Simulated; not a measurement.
# Cs4Sr3CaF12 (Ca on 25 % of the Sr sites, one arrangement): unfolded bands, part 3 of 3

Wanted: the spectral function A(k,E) of Cs4Sr3CaF12 (Ca on 25 % of the Sr sites, one arrangement) along the parent's path. Spin–orbit coupling is left out of the bands unless a step names it.

DFT, PBE, plane-wave PAW, default files, scalar-relativistic.

So far: The structure; Relaxation; Effective bands.

The structure was built from a prototype and need not be the compound's stable phase.

## Step 3: Effective bands (continued)

Shapes are the site's partial DOS without matrix elements, which overweights lines from ligand s bands. Intensity, F K against emission energy less the core level's binding energy, zero at the valence-band maximum; read off at these points:

emission energy less the core level's binding energy (eV), intensity, F K (% of the unpolarised maximum) and a bar:
```
   -21.00        0.0 
   -20.50        0.0 
   -20.00        0.0 
   -19.50        0.0 
   -19.00        0.0 
   -18.50        0.0 
   -18.00        0.0 
   -17.50        0.0 
   -17.00        0.1 
   -16.50        0.1 
   -16.00        0.1 
   -15.50        0.1 
   -15.00        0.0 
   -14.50        0.1 
   -14.00        0.1 
   -13.50        0.1 
   -13.00        0.2 
   -12.50        0.4 
   -12.00        0.6 
   -11.50        0.3 
   -11.00        0.2 
   -10.50        0.1 
   -10.00        0.1 
    -9.50        0.1 
    -9.00        0.1 
    -8.50        0.1 
    -8.00        0.1 
    -7.50        0.1 
    -7.00        0.1 
    -6.50        0.2 
    -6.00        0.2 
    -5.50        0.4 
    -5.00        1.2 
    -4.50        1.0 
    -4.00        0.6 
    -3.50        0.7 
    -3.00        0.9 
    -2.50        1.6 
    -2.00        3.8 #
    -1.50       17.8 #####
    -1.00       57.0 #################
    -0.50       99.0 ##############################
    -0.43       99.6 ##############################
     0.00       57.9 #################
     0.50        9.1 ###
     1.00        2.5 #
```

Table of broadened DOS, unweighted empty DOS by E, zero at the valence-band maximum; read off at these points:

E (eV), broadened DOS, unweighted empty DOS (states/eV/cell) and a bar:
```
     5.75        0.0 
     6.00        0.0 
     6.25        0.1 
     6.50        0.3 #
     6.75        0.7 ##
     7.00        0.9 ##
     7.25        1.2 ###
     7.50        2.2 #####
     7.75        3.5 ########
     8.00        6.4 ###############
     8.25       12.6 ##############################
```

Recipe: projected DOS times atomic cross section and asymmetry factor (unpolarised light, 45° from the beam), occupied states only, Fermi edge at 20 K, a Lorentzian width of 0.1 eV growing by 0.05 eV per eV of binding energy, and a resolution of 0.35 eV. Curves are cut 10 eV under the photon energy, above any shell that the free atom's threshold puts out of reach, or at the lower edge of the window: 10.9 eV at 21.2 eV, 21.2 eV at 40.8 eV, 21.2 eV at 1486.7 eV, 21.2 eV at 5414.7 eV and 21.2 eV at 5950 eV. A star in tables and legends marks shells that hold the states left over by the projection (0.8 % of the filled ones), a stand-in for orbitals that the files don't project on. Matrix elements of the solid and inelastic losses aren't modelled, nor non-dipole terms, which matter above 3 keV.

How the area divides among the shells (%):

```csv
shell,21.2 eV,40.8 eV,1486.7 eV,5414.7 eV,5950 eV
Ca 3p,0.0,1.3,6.2,2.7,2.5
Cs 5s,0.0,0.2,8.0,16.3,17.2
Cs 5p,34.7,5.2,22.8,35.1,35.7
F 2s,0.0,3.6,26.7,17.1,16.5
F 2p,64.6,82.4,9.0,1.7,1.5
Sr 4p,0.0,7.1,26.8,26.6,26.1
```

Cross sections used, in Mb an electron:

```csv
shell,21.2 eV,40.8 eV,1486.7 eV,5414.7 eV,5950 eV
Ca 3p,-,0.31,0.0011,2.0e-5,1.5e-5
Cs 5s,-,0.043,0.0013,1.1e-4,9.3e-5
Cs 5p,4.1,0.33,0.0011,7.5e-5,6.0e-5
F 2s,-,0.25,0.0014,4.0e-5,3.0e-5
F 2p,2.0,1.6,1.3e-4,1.0e-6,6.9e-7
Sr 4p,-,0.63,0.0018,7.3e-5,5.6e-5
```

States with weight above 0.08 nearest the zero at Γ of the zone, within the window kept, -5.0 to 9.3 eV (levels that the program groups as degenerate share a row):

```csv
E (eV),"weight, total"
-4.71,2.94
-0.46,2.02
-0.42,2.44
-0.35,0.47
-0.19,0.94
-0.18,0.81
-0.04,2.12
6.42,0.99
7.79,1.99
8.55,2.22
```

States with weight above 0.08 nearest the zero at X of the zone, within the window kept, -5.0 to 9.3 eV (levels that the program groups as degenerate share a row):

```csv
E (eV),"weight, total"
-0.70,0.18
-0.67,1.00
-0.62,1.00
-0.56,0.98
-0.45,0.88
-0.42,0.83
-0.37,0.99
-0.15,1.00
-0.12,0.97
0.00,0.14
```

States with weight above 0.08 nearest the zero at M of the zone, within the window kept, -5.0 to 9.3 eV (levels that the program groups as degenerate share a row):

```csv
E (eV),"weight, total"
-1.07,0.65
-0.64,0.99
-0.62,1.00
-0.46,0.33
-0.42,0.18
-0.35,0.84
-0.19,0.69
-0.18,0.73
-0.04,0.29
-0.02,0.99
```

States with weight above 0.08 nearest the zero at R of the zone, within the window kept, -5.0 to 9.3 eV (levels that the program groups as degenerate share a row):

```csv
E (eV),"weight, total"
-5.02,2.98
-1.41,0.74
-1.39,0.93
-1.29,0.22
-1.06,1.00
-0.70,2.46
-0.45,0.37
-0.42,0.51
-0.12,0.09
0.00,2.60
```

The largest force component on a free atom is 0.008 eV/Å, so the atoms are at rest for these settings too.

## Step 4: Outcome

```json
{
  "least gap of the main run, on its meshes and path": "6.42 eV",
  "valence top among the solved points": "0.00 eV, weight 0.86 at (0.50, 0.50, 0.50) of the small cell's zone",
  "conduction bottom among the solved points": "6.42 eV, weight 0.99 at (0.00, 0.00, 0.00) of the small cell's zone",
  "weight of the stored levels near the edges (6 eV each way at most) held by levels of under half a state": "26 %, in 19.8 levels a point",
  "strongest listed peak within 13 eV of the zero, at 1486.7 eV": "4.8 eV binding, mostly Cs 5p",
  "strongest listed peak within 13 eV of the zero, at 21.2 eV": "0.5 eV binding, mostly F 2p"
}
```

**Reading.** In Cs4Sr3CaF12 (Ca on 25 % of the Sr sites, one arrangement), 53 % of the unfolded weight of the stored levels near the edges (6 eV each way at most) lies in levels of weight 0.8 or more, which follow one band of the small cell, and 26 % in levels under 0.5 (counting the strongest levels, 40 or so a point); close or degenerate levels can share a band's weight without a visible splitting, and the cell has a gap of 6.42 eV. At 21.2 eV the valence spectrum has its highest listed peaks within 10.5 eV at 0.5 eV (F 2p) and 4.8 eV (Cs 5p). At 1486.7 eV the valence spectrum has its highest listed peaks within 13 eV at 0.5 eV (F 2p), 4.8 eV (Cs 5p) and 12.0 eV (Sr 4p). The shell named is the one with most of the intensity, cross sections included, not always the one with most states there. The spectra rest on a 4×4×4 mesh, so closely spaced maxima can be ripples of the mesh. Spin–orbit coupling is left out, which matters for the heavy atoms here. Semilocal Kohn–Sham gaps are too small. Point labels of the unfolded spectra are those of the small cell's ideal zone; band tables of other cells use their own zones, and a strained cell shifts the points a little. One cell of 20 atoms and one direction of each star were sampled; over many such cells the split levels would merge into broadened bands.

What the underlying runs cost (PBE, Cs4Sr3CaF12, 20 atoms, k-mesh 4×4×4, cutoff 420 eV), all on 4 threads of Arm Neoverse V2, shared host:

| run | wall time |
| --- | --- |
| relaxation of atoms | 18 s |
| SCF, states at listed k-points, fields at the nuclei and DOS | 45 s |

[Logs are printed without paths, hosts, clocks, repeated set-up lines and the standing remarks that a program may print on its own settings, such as how far it seeks lower states.]

[Hosts, paths, dates, database ids (printed as entryN), source tags and the programs' standing remarks are cut or masked in the printed files.]

[Maps of the electrostatic potential energy from the program leave out the sawtooth potential of an applied field or a dipole correction, so their vacuum need not be flat; work functions include it.]
